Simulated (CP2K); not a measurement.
**Near-edge X-ray absorption of butanone by TDDFT**

Wanted: line positions and strengths at the C K edge of butanone.

Main program and level: CP2K 2026.2; linear-response TDDFT with core-valence separation, all-electron GAPW.

This is a report of a sequence of runs, with most program output left out.

## (1) The starting structure

Bond lengths: C1–C2 1.515 Å, C2–C3 1.513 Å, C3–C4 1.506 Å, C3–O5 1.231 Å, C1–H6 1.094 Å, C1–H7 1.095 Å, C1–H8 1.095 Å, C2–H9 1.096 Å, C2–H10 1.095 Å, C4–H11 1.092 Å, C4–H12 1.093 Å, C4–H13 1.094 Å. Angles: C1–C2–C3 111.3°, C1–C2–H9 110.1°, C1–C2–H10 111.0°, C3–C2–H9 108.3°, C3–C2–H10 109.0°, H9–C2–H10 107.1°, C2–C1–H6 110.4°, C2–C1–H7 111.3°, C2–C1–H8 111.0°, H6–C1–H7 108.1°, H6–C1–H8 108.3°, H7–C1–H8 107.7°, C2–C3–C4 117.3°, C2–C3–O5 121.3°.

## (2) Geometry

The start structure is a rough guess, built from the bonding pattern.

The input, run.inp:

```
&GLOBAL
  PROJECT mol
  RUN_TYPE GEO_OPT
  PRINT_LEVEL LOW
  PREFERRED_DIAG_LIBRARY SCALAPACK
&END GLOBAL
&MOTION
  &GEO_OPT
    OPTIMIZER BFGS
    MAX_ITER 60
    MAX_FORCE 6.0E-4
    MAX_DR 6.0E-3
    RMS_DR 3.0E-3
  &END GEO_OPT
&END MOTION
&FORCE_EVAL
  &DFT
    BASIS_SET_FILE_NAME BASIS_MOLOPT_UZH
    POTENTIAL_FILE_NAME POTENTIAL_UZH
    CHARGE 0
    &MGRID
      CUTOFF 320
      REL_CUTOFF 40
    &END MGRID
    &SCF
      EPS_SCF 1.0E-6
      MAX_SCF 60
    &END SCF
    &XC
      &XC_FUNCTIONAL PBE
      &END XC_FUNCTIONAL
    &END XC
  &END DFT
  &SUBSYS
    &CELL
      ABC 13 13 13
      PERIODIC XYZ
    &END CELL
    &TOPOLOGY
      &CENTER_COORDINATES
      &END CENTER_COORDINATES
    &END TOPOLOGY
    &COORD
      C     1.550700    0.277300   -0.372400
      C     0.633200   -0.657900    0.389100
      C    -0.770700   -0.628500   -0.174500
      C    -1.636100    0.550600    0.185500
      O    -1.180100   -1.519200   -0.918900
      H     2.573600    0.201900    0.008800
      H     1.227500    1.318500   -0.273200
      H     1.562300    0.032900   -1.439800
      H     1.007200   -1.685900    0.326600
      H     0.596300   -0.393400    1.451000
      H    -1.241800    1.456700   -0.279600
      H    -1.667500    0.666300    1.271800
      H    -2.654800    0.380700   -0.174400
    &END COORD
    &KIND C
      BASIS_SET TZV2P-MOLOPT-PBE-GTH-q4
      POTENTIAL GTH-PBE-q4
    &END KIND
    &KIND O
      BASIS_SET TZV2P-MOLOPT-PBE-GTH-q6
      POTENTIAL GTH-PBE-q6
    &END KIND
    &KIND H
      BASIS_SET TZV2P-MOLOPT-PBE-GTH-q1
      POTENTIAL GTH-PBE-q1
    &END KIND
  &END SUBSYS
&END FORCE_EVAL
```

The run is started by

```bash
$ OMP_NUM_THREADS=2 cp2k.psmp -i run.inp -o run.out
```

Elapsed: 4.2 min, on 2 threads of Arm Neoverse V2, shared host; peak memory 1.2 GiB.

The optimisation converged. Bond lengths (Å): C1–C2 1.539, C2–C3 1.523, C3–C4 1.517, C3–O5 1.227, C–H 1.095 to 1.102.

## (3) C K edge, PBEh(45%), aug-cc-pVDZ

One atom of each bonding pattern is excited: C1 (bonded to C and 3 H), C2 (bonded to 2 C and 2 H), C3 (bonded to 2 C and O) and C4 (bonded to C and 3 H).

The input, run.inp:

```
&GLOBAL
  PROJECT mol
  RUN_TYPE ENERGY
  PRINT_LEVEL LOW
  PREFERRED_DIAG_LIBRARY SCALAPACK
&END GLOBAL
&FORCE_EVAL
  &DFT
    BASIS_SET_FILE_NAME EMSL_BASIS_SETS
    POTENTIAL_FILE_NAME POTENTIAL
    AUTO_BASIS RI_XAS MEDIUM
    CHARGE 0
    &MGRID
      CUTOFF 300
      REL_CUTOFF 50
      NGRIDS 5
    &END MGRID
    &QS
      METHOD GAPW
    &END QS
    &POISSON
      PERIODIC NONE
      PSOLVER WAVELET
    &END POISSON
    &SCF
      SCF_GUESS ATOMIC
      EPS_SCF 1.0E-07
      MAX_SCF 60
    &END SCF
    &XC
      &XC_FUNCTIONAL
        &HYB_GGA_XC_PBEH
          _BETA 0.45
        &END HYB_GGA_XC_PBEH
      &END XC_FUNCTIONAL
      &HF
        FRACTION 0.45
        &MEMORY
          MAX_MEMORY 6000
        &END MEMORY
      &END HF
    &END XC
    &XAS_TDP
      &DONOR_STATES
        DEFINE_EXCITED BY_INDEX
        ATOM_LIST 1 2 3 4
        STATE_TYPES 1s 1s 1s 1s
        N_SEARCH 5
        LOCALIZE
      &END DONOR_STATES
      TAMM_DANCOFF T
      N_EXCITED 30
      GRID C 150 200
      &KERNEL
        RI_REGION 3
        &XC_FUNCTIONAL
          &HYB_GGA_XC_PBEH
            _BETA 0.45
          &END HYB_GGA_XC_PBEH
        &END XC_FUNCTIONAL
        &EXACT_EXCHANGE
          FRACTION 0.45
        &END EXACT_EXCHANGE
      &END KERNEL
    &END XAS_TDP
    &LOCALIZE
    &END LOCALIZE
  &END DFT
  &SUBSYS
    &CELL
      ABC 14 14 14
      PERIODIC NONE
    &END CELL
    &TOPOLOGY
      &CENTER_COORDINATES
      &END CENTER_COORDINATES
    &END TOPOLOGY
    &COORD
      C     1.573933    0.276887   -0.387886
      C     0.626617   -0.667083    0.373358
      C    -0.789412   -0.635057   -0.185106
      C    -1.655811    0.550785    0.194292
      O    -1.210154   -1.531063   -0.910724
      H     2.588390    0.218736    0.027859
      H     1.248055    1.323842   -0.322523
      H     1.627683    0.002647   -1.449906
      H     0.986314   -1.701267    0.300107
      H     0.603033   -0.383146    1.437289
      H    -1.136088    1.501481    0.001883
      H    -1.859988    0.519447    1.276739
      H    -2.602572    0.523790   -0.355381
    &END COORD
    &KIND C
      BASIS_SET aug-cc-pVDZ
      POTENTIAL ALL
    &END KIND
    &KIND O
      BASIS_SET aug-cc-pVDZ
      POTENTIAL ALL
    &END KIND
    &KIND H
      BASIS_SET aug-cc-pVDZ
      POTENTIAL ALL
    &END KIND
  &END SUBSYS
&END FORCE_EVAL
```

Elapsed: 71 s, on 2 threads; peak memory 2.2 GiB.

187 basis functions. The leading line of an atom is its first one with 35 % of the strongest within 2.5 eV of its lowest line over the strength cut. The first lines with a strength over 0.0015, states within 0.01 eV together:

```
                      atom  energy (eV)  states  strength, one atom
  C1 (bonded to C and 3 H)       283.62       1              0.0029
                                 283.92       1              0.0134
                                 284.65       1              0.0198
                                 284.74       1              0.0136
                                 285.04       1              0.0076
                                 285.68       1              0.0038
                                 285.81       1              0.0053
C2 (bonded to 2 C and 2 H)       284.14       1              0.0098
                                 284.78       1              0.0193
                                 285.02       1              0.0026
                                 285.37       1              0.0038
                                 285.88       1              0.0069
                                 285.96       1              0.0031
                                 286.72       1              0.0110
  C3 (bonded to 2 C and O)       281.88       1              0.0717
                                 288.18       1              0.0056
                                 288.45       1              0.0026
                                 288.75       1              0.0019
                                 289.21       1              0.0031
                                 289.39       1              0.0032
                                 289.48       1              0.0069
  C4 (bonded to C and 3 H)       283.84       1              0.0064
                                 284.65       1              0.0207
                                 284.85       1              0.0191
                                 285.32       1              0.0031
                                 285.75       1              0.0069
                                 285.93       1              0.0053
                                 286.24       1              0.0030
```

On this uncorrected scale the thresholds (GW2X ionisation energy less its shift, from the run below) lie at C1 286.1, C2 286.2, C3 288.5 and C4 286.1 eV; lines above them are discretised continuum.

Broadened with Gaussians of full width 0.5 eV, alike atoms added (oscillator strength per eV; rows of zeros left out):

| E (eV) | sum | C1 | C2 | C3 |
| --- | --- | --- | --- | --- |
| 281.25 | 0.002 | 0.000 | 0.000 | 0.002 |
| 281.50 | 0.029 | 0.000 | 0.000 | 0.029 |
| 281.75 | 0.113 | 0.000 | 0.000 | 0.113 |
| 282.00 | 0.113 | 0.000 | 0.000 | 0.113 |
| 282.25 | 0.029 | 0.000 | 0.000 | 0.029 |
| 282.50 | 0.002 | 0.000 | 0.000 | 0.002 |
| 282.75 | 0.001 | 0.000 | 0.001 | 0.000 |
| 283.00 | 0.002 | 0.000 | 0.001 | 0.000 |
| 283.25 | 0.003 | 0.001 | 0.001 | 0.000 |
| 283.50 | 0.012 | 0.008 | 0.000 | 0.000 |
| 283.75 | 0.037 | 0.023 | 0.003 | 0.000 |
| 284.00 | 0.049 | 0.025 | 0.015 | 0.000 |
| 284.25 | 0.043 | 0.016 | 0.018 | 0.000 |
| 284.50 | 0.103 | 0.044 | 0.020 | 0.000 |
| 284.75 | 0.168 | 0.064 | 0.038 | 0.000 |
| 285.00 | 0.104 | 0.036 | 0.028 | 0.000 |
| 285.25 | 0.039 | 0.012 | 0.012 | 0.000 |
| 285.50 | 0.034 | 0.010 | 0.010 | 0.000 |
| 285.75 | 0.058 | 0.018 | 0.016 | 0.000 |
| 286.00 | 0.055 | 0.017 | 0.018 | 0.000 |
| 286.25 | 0.041 | 0.015 | 0.011 | 0.000 |
| 286.50 | 0.060 | 0.018 | 0.018 | 0.000 |
| 286.75 | 0.094 | 0.024 | 0.039 | 0.000 |
| 287.00 | 0.108 | 0.033 | 0.049 | 0.000 |
| 287.25 | 0.098 | 0.034 | 0.037 | 0.001 |
| 287.50 | 0.091 | 0.030 | 0.029 | 0.002 |
| 287.75 | 0.081 | 0.022 | 0.031 | 0.004 |
| 288.00 | 0.072 | 0.013 | 0.027 | 0.009 |
| 288.25 | 0.078 | 0.017 | 0.025 | 0.014 |
| 288.50 | 0.069 | 0.022 | 0.025 | 0.011 |
| 288.75 | 0.055 | 0.015 | 0.023 | 0.007 |
| 289.00 | 0.063 | 0.013 | 0.021 | 0.008 |
| 289.25 | 0.073 | 0.018 | 0.016 | 0.018 |
| 289.50 | 0.062 | 0.013 | 0.015 | 0.024 |
| 289.75 | 0.047 | 0.004 | 0.015 | 0.019 |

## (4) GW2X correction, C K edge

Changed: GW2X switched on. The orbitals of the earlier run with this functional and basis are copied in, so most of the SCF is skipped.

run.inp, as its differences from that of step 3:

```diff
@@ -25,3 +25,3 @@
     &SCF
-      SCF_GUESS ATOMIC
+      SCF_GUESS RESTART
       EPS_SCF 1.0E-07
@@ -64,2 +64,4 @@
       &END KERNEL
+      &GW2X
+      &END GW2X
     &END XAS_TDP
```

Wall time 31 s (2 threads); peak memory 2.3 GiB; 56 s of CPU time.

The closing ENERGY line (-231.011 Ha) differs from the SCF total energy (-232.245 Ha); it is printed after the GW2X step and isn't used here.

Against PBEh(45%) in aug-cc-pVDZ, the leading lines move by +6.31 eV (C1, to 290.23), +6.13 eV (C2, to 290.27), +6.58 eV (C3, to 288.46) and +6.41 eV (C4, to 291.06).

| atom | GW2X shift (eV) | core ionisation energy (eV) | leading line (eV) | term value (eV) |
| --- | --- | --- | --- | --- |
| C1 | 6.31 | 292.36 | 290.23 | 2.13 |
| C2 | 6.13 | 292.31 | 290.27 | 2.04 |
| C3 | 6.58 | 295.09 | 288.46 | 6.63 |
| C4 | 6.41 | 292.47 | 291.06 | 1.41 |

## (5) Another basis, C K edge

Changed: basis from aug-cc-pVDZ to 6-311G**.

run.inp, as its differences from that of step 3:

```diff
@@ -93,3 +93,3 @@
     &KIND C
-      BASIS_SET aug-cc-pVDZ
+      BASIS_SET 6-311G**
       POTENTIAL ALL
@@ -97,3 +97,3 @@
     &KIND O
-      BASIS_SET aug-cc-pVDZ
+      BASIS_SET 6-311G**
       POTENTIAL ALL
@@ -101,3 +101,3 @@
     &KIND H
-      BASIS_SET aug-cc-pVDZ
+      BASIS_SET 6-311G**
       POTENTIAL ALL
```

It took 40 s on 2 threads; peak memory 1.6 GiB.

Against PBEh(45%) in aug-cc-pVDZ, the leading lines move by +0.32 eV (C1, to 284.24), +0.37 eV (C2, to 284.51), -0.25 eV (C3, to 281.63) and +0.29 eV (C4, to 284.94); the strength of C1's goes from 0.0134 to 0.0156.

```csv
atom,energy (eV),states,"strength, one atom"
C1 (bonded to C and 3 H),283.50,1,0.0070
,284.24,1,0.0156
,284.97,1,0.0395
,285.14,1,0.0385
C2 (bonded to 2 C and 2 H),284.51,1,0.0203
,285.10,1,0.0348
,285.90,1,0.0097
,286.57,1,0.0143
C3 (bonded to 2 C and O),281.63,1,0.0732
,288.63,1,0.0020
,288.87,1,0.0021
,288.96,1,0.0095
C4 (bonded to C and 3 H),284.16,1,0.0128
,284.94,1,0.0399
,285.15,1,0.0375
,286.70,1,0.0199
```

## (6) The C K edge level by level

```csv
level,exact exchange (%),C1 (eV),C2 (eV),C3 (eV),C4 (eV)
PBEh(45%),45,283.92*,284.14,281.88,284.65*
PBEh(45%) + GW2X,45,290.23*,290.27,288.46,291.06*
```

Leading lines; a star marks one with a weaker line over the strength cut below it.

## (7) Summary of results

| Item | Value |
| --- | --- |
| C 1s ionisation energy, PBEh(45%) + GW2X | C1 292.36, C2 292.31, C3 295.09 and C4 292.47 eV |
| C K edge, leading lines, PBEh(45%) + GW2X | C1 290.23 eV, C2 290.27 eV, C3 288.46 eV and C4 291.06 eV |

**Reading.** At PBEh(45%) + GW2X the leading lines run from C3 (bonded to 2 C and O) to C4 (bonded to C and 3 H) over 2.60 eV. Not shown: BHandHLYP at the C K edge, which gave a spurious low root or one that runs against the share of exact exchange. Lines are vertical, at one geometry, with no vibrational structure. GW2X ionisation energies and lines can be off by 1 to 2 eV either way, and a good line position may hide errors that cancel. These values hold no scalar relativity, about 0.1 eV for C 1s. Rydberg lines, and the discretised continuum above threshold, depend on the basis and the box.

[Logs are printed without paths, hosts, clocks, repeated set-up lines and the standing remarks that a program may print on its own settings, such as how far it seeks lower states.]

[Hosts, paths, dates, database ids (printed as entryN), source tags and the programs' standing remarks are cut or masked in the printed files.]
